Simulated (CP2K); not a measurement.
# Core excitations of oxirane, part 3 of 3

Wanted: line positions and strengths at the O K and C K edges of oxirane.

CP2K 2026.2; core excitations of oxirane by linear-response TDDFT with core-valence separation.

So far. Step 8 (Another functional, C K edge): Against PBEh(45%) in aug-cc-pVTZ, the leading line moves by +1.96 eV, to 286.40 eV; the strength of C1's goes from 0.0462 to 0.0504. Step 9 (Another basis, O K edge): Against PBEh(45%) in aug-cc-pVTZ, the leading line moves by -0.28 eV, to 530.06 eV.

## (10) GW2X on another functional, C K edge

Level of this step: core excitations by linear-response TDDFT with core-valence separation, all-electron GAPW, BHandHLYP, GW2X correction of the core level (CP2K).

Changed: functional from PBEh(45%) to BHandHLYP and GW2X switched on. The orbitals of the earlier run with this functional and basis are copied in, so most of the SCF is skipped.

File run.inp:

```
&GLOBAL
  PROJECT mol
  RUN_TYPE ENERGY
  PRINT_LEVEL LOW
&END GLOBAL
&FORCE_EVAL
  &DFT
    BASIS_SET_FILE_NAME EMSL_BASIS_SETS
    POTENTIAL_FILE_NAME POTENTIAL
    AUTO_BASIS RI_XAS MEDIUM
    CHARGE 0
    &MGRID
      CUTOFF 300
      REL_CUTOFF 50
      NGRIDS 5
    &END MGRID
    &QS
      METHOD GAPW
    &END QS
    &POISSON
      PERIODIC NONE
      PSOLVER WAVELET
    &END POISSON
    &SCF
      SCF_GUESS RESTART
      EPS_SCF 1.0E-07
      MAX_SCF 60
    &END SCF
    &XC
      &XC_FUNCTIONAL
        &HYB_GGA_XC_BHANDHLYP
        &END HYB_GGA_XC_BHANDHLYP
      &END XC_FUNCTIONAL
      &HF
        FRACTION 0.5
        &MEMORY
          MAX_MEMORY 3000
        &END MEMORY
      &END HF
    &END XC
    &XAS_TDP
      &DONOR_STATES
        DEFINE_EXCITED BY_INDEX
        ATOM_LIST 1
        STATE_TYPES 1s
        N_SEARCH 3
        LOCALIZE
      &END DONOR_STATES
      TAMM_DANCOFF T
      N_EXCITED 30
      GRID C 150 200
      &KERNEL
        RI_REGION 3
        &XC_FUNCTIONAL
          &HYB_GGA_XC_BHANDHLYP
          &END HYB_GGA_XC_BHANDHLYP
        &END XC_FUNCTIONAL
        &EXACT_EXCHANGE
          FRACTION 0.5
        &END EXACT_EXCHANGE
      &END KERNEL
      &GW2X
      &END GW2X
    &END XAS_TDP
    &LOCALIZE
    &END LOCALIZE
  &END DFT
  &SUBSYS
    &CELL
      ABC 11 11 11
      PERIODIC NONE
    &END CELL
    &TOPOLOGY
      &CENTER_COORDINATES
      &END CENTER_COORDINATES
    &END TOPOLOGY
    &COORD
      C     0.736087    0.021214   -0.051233
      C    -0.735933   -0.014231   -0.054957
      O    -0.001181   -0.071349    1.190880
      H     1.251590    0.971511   -0.211109
      H     1.295556   -0.877506   -0.325653
      H    -1.249606   -0.939369   -0.331119
      H    -1.296512    0.909731   -0.216809
    &END COORD
    &KIND C
      BASIS_SET aug-cc-pVTZ
      POTENTIAL ALL
    &END KIND
    &KIND O
      BASIS_SET aug-cc-pVTZ
      POTENTIAL ALL
    &END KIND
    &KIND H
      BASIS_SET aug-cc-pVTZ
      POTENTIAL ALL
    &END KIND
  &END SUBSYS
&END FORCE_EVAL
```

Launch:

```bash
OMP_NUM_THREADS=2 cp2k.psmp -i run.inp -o run.out
```

Numbers of over 12 decimals in the logs are rounded to 6 here.

The log of the run:

```text
 [... SCF ...]
 Total energy:                                              -153.754944
 [...]
  # Start of calculations for donor state of type 1s for atom   1 of kind C
    The following localized MO(s) have been associated with the donor state(s)
    based on the overlap with the components of a minimal STO basis:
                                             Spin   MO index     overlap(sum)
                                                1          2          0.99936
[...]
4                        0.000001
      Final GW2X shift for this donor MO (eV):   2.738732
    Calculations done:
    First singlet XAS excitation energy (eV):                289.140382
    Ionization potentials for XPS (GW2X):                    292.387632
  !===========================================================================!
  !     End of TDDFPT driven X-rays absorption spectroscopy calculations      !
  !===========================================================================!
 ENERGY| Total FORCE_EVAL ( QS ) energy [hartree]           -152.916483
```

The job ended after 32 s (2 threads of Arm Neoverse V1, shared host; peak memory 3.1 GiB).

The closing ENERGY line (-152.916 Ha) differs from the SCF total energy (-153.755 Ha); it is printed after the GW2X step and isn't used here.

Against PBEh(45%) in aug-cc-pVTZ, the leading line moves by +4.70 eV, to 289.14 eV.

| atom | GW2X shift (eV) | core ionisation energy (eV) | leading line (eV) | term value (eV) |
| --- | --- | --- | --- | --- |
| C1 | 2.74 | 292.39 | 289.14 | 3.25 |

## (11) Another basis, O K edge

Changed: basis from aug-cc-pVTZ to pc-2.

File run.inp:

```
&GLOBAL
  PROJECT mol
  RUN_TYPE ENERGY
  PRINT_LEVEL LOW
&END GLOBAL
&FORCE_EVAL
  &DFT
    BASIS_SET_FILE_NAME EMSL_BASIS_SETS
    POTENTIAL_FILE_NAME POTENTIAL
    AUTO_BASIS RI_XAS MEDIUM
    CHARGE 0
    &MGRID
      CUTOFF 300
      REL_CUTOFF 50
      NGRIDS 5
    &END MGRID
    &QS
      METHOD GAPW
    &END QS
    &POISSON
      PERIODIC NONE
      PSOLVER WAVELET
    &END POISSON
    &SCF
      SCF_GUESS ATOMIC
      EPS_SCF 1.0E-07
      MAX_SCF 60
    &END SCF
    &XC
      &XC_FUNCTIONAL
        &HYB_GGA_XC_PBEH
          _BETA 0.45
        &END HYB_GGA_XC_PBEH
      &END XC_FUNCTIONAL
      &HF
        FRACTION 0.45
        &MEMORY
          MAX_MEMORY 3000
        &END MEMORY
      &END HF
    &END XC
    &XAS_TDP
      &DONOR_STATES
        DEFINE_EXCITED BY_INDEX
        ATOM_LIST 3
        STATE_TYPES 1s
        N_SEARCH 3
        LOCALIZE
      &END DONOR_STATES
      TAMM_DANCOFF T
      N_EXCITED 30
      GRID O 150 200
      &KERNEL
        RI_REGION 3
        &XC_FUNCTIONAL
          &HYB_GGA_XC_PBEH
            _BETA 0.45
          &END HYB_GGA_XC_PBEH
        &END XC_FUNCTIONAL
        &EXACT_EXCHANGE
          FRACTION 0.45
        &END EXACT_EXCHANGE
      &END KERNEL
    &END XAS_TDP
    &LOCALIZE
    &END LOCALIZE
  &END DFT
  &SUBSYS
    &CELL
      ABC 11 11 11
      PERIODIC NONE
    &END CELL
    &TOPOLOGY
      &CENTER_COORDINATES
      &END CENTER_COORDINATES
    &END TOPOLOGY
    &COORD
      C     0.736087    0.021214   -0.051233
      C    -0.735933   -0.014231   -0.054957
      O    -0.001181   -0.071349    1.190880
      H     1.251590    0.971511   -0.211109
      H     1.295556   -0.877506   -0.325653
      H    -1.249606   -0.939369   -0.331119
      H    -1.296512    0.909731   -0.216809
    &END COORD
    &KIND C
      BASIS_SET pc-2
      POTENTIAL ALL
    &END KIND
    &KIND O
      BASIS_SET pc-2
      POTENTIAL ALL
    &END KIND
    &KIND H
      BASIS_SET pc-2
      POTENTIAL ALL
    &END KIND
  &END SUBSYS
&END FORCE_EVAL
```

The log of the run:

```text
 [... SCF ...]
 Total energy:                                              -153.683303
 [...]
  # Start of calculations for donor state of type 1s for atom   3 of kind O
    The following localized MO(s) have been associated with the donor state(s)
    based on the overlap with the components of a minimal STO basis:
                                             Spin   MO index     overlap(sum)
                                                1          1          0.99908
    The next best overlap for spin 1 is 0.00000 for MO with index    1
    Mulliken population analysis retricted to the associated MO(s) yields:
                                                  Spin  MO index     charge
                                                     1         1      1.000
    Calculations done:
    First singlet XAS excitation energy (eV):                530.222628
  !===========================================================================!
  !     End of TDDFPT driven X-rays absorption spectroscopy calculations      !
  !===========================================================================!
 ENERGY| Total FORCE_EVAL ( QS ) energy [hartree]           -153.683303
```

The job ended after 34 s (2 threads; peak memory 1.3 GiB).

Against PBEh(45%) in aug-cc-pVTZ, the leading line moves by -0.12 eV, to 530.22 eV; the strength of O3's goes from 0.0343 to 0.0384. The next line of O3 over the strength cut lies 0.18 eV higher, against 0.28.

| atom | energy (eV) | states | strength, one atom |
| --- | --- | --- | --- |
| O3 (bonded to 2 C) | 530.22 | 1 | 0.0384 |
|  | 530.40 | 1 | 0.0471 |
|  | 535.97 | 1 | 0.0016 |
|  | 536.46 | 1 | 0.0337 |

## (12) The O K edge level by level

| level | exact exchange (%) | O3 (eV) |
| --- | --- | --- |
| PBE | 0 | 512.03* |
| PBEh(45%) | 45 | 530.34 |
| PBEh(45%) + GW2X | 45 | 533.32 |

Leading lines; a star marks one with a weaker line over the strength cut below it.

## (13) The C K edge level by level

| level | exact exchange (%) | C1 (eV) |
| --- | --- | --- |
| PBEh(45%) | 45 | 284.44 |
| BHandHLYP | 50 | 286.40 |
| PBEh(45%) + GW2X | 45 | 289.65 |
| BHandHLYP + GW2X | 50 | 289.14 |

Leading lines.

## (14) Summary of results

```json
{
 "O 1s ionisation energy, PBEh(45%) + GW2X": "O3 536.15 eV",
 "C 1s ionisation energy, PBEh(45%) + GW2X": "C1 292.45 eV",
 "O K edge, leading lines, PBEh(45%) + GW2X": "O3 533.32 eV",
 "C K edge, leading lines, PBEh(45%) + GW2X": "C1 289.65 eV"
}
```

With GW2X the ionisation energy of C1 follows the functional less (292.45 and 292.39 eV) than the term value does (2.80 and 3.25 eV). At the C K edge the leading line of C1 moves from 284.4 eV (PBEh(45%)) to 286.4 eV (BHandHLYP); with GW2X it lies at 289.6 eV (PBEh(45%)) and 289.1 eV (BHandHLYP). Lines are vertical, at one geometry, with no vibrational structure. GW2X ionisation energies and lines can be off by 1 to 2 eV either way, and a good line position may hide errors that cancel. These values hold no scalar relativity, about 0.4 eV for O 1s. Rydberg lines, and the discretised continuum above threshold, depend on the basis and the box.

[Banner, clock and machine lines of the logs are left out without a mark of their own.]

[Logs are printed without paths, hosts, clocks, repeated set-up lines and the standing remarks that a program may print on its own settings, such as how far it seeks lower states.]

[Hosts, paths, dates, database ids (printed as entryN), source tags and the programs' standing remarks are cut or masked in the printed files.]
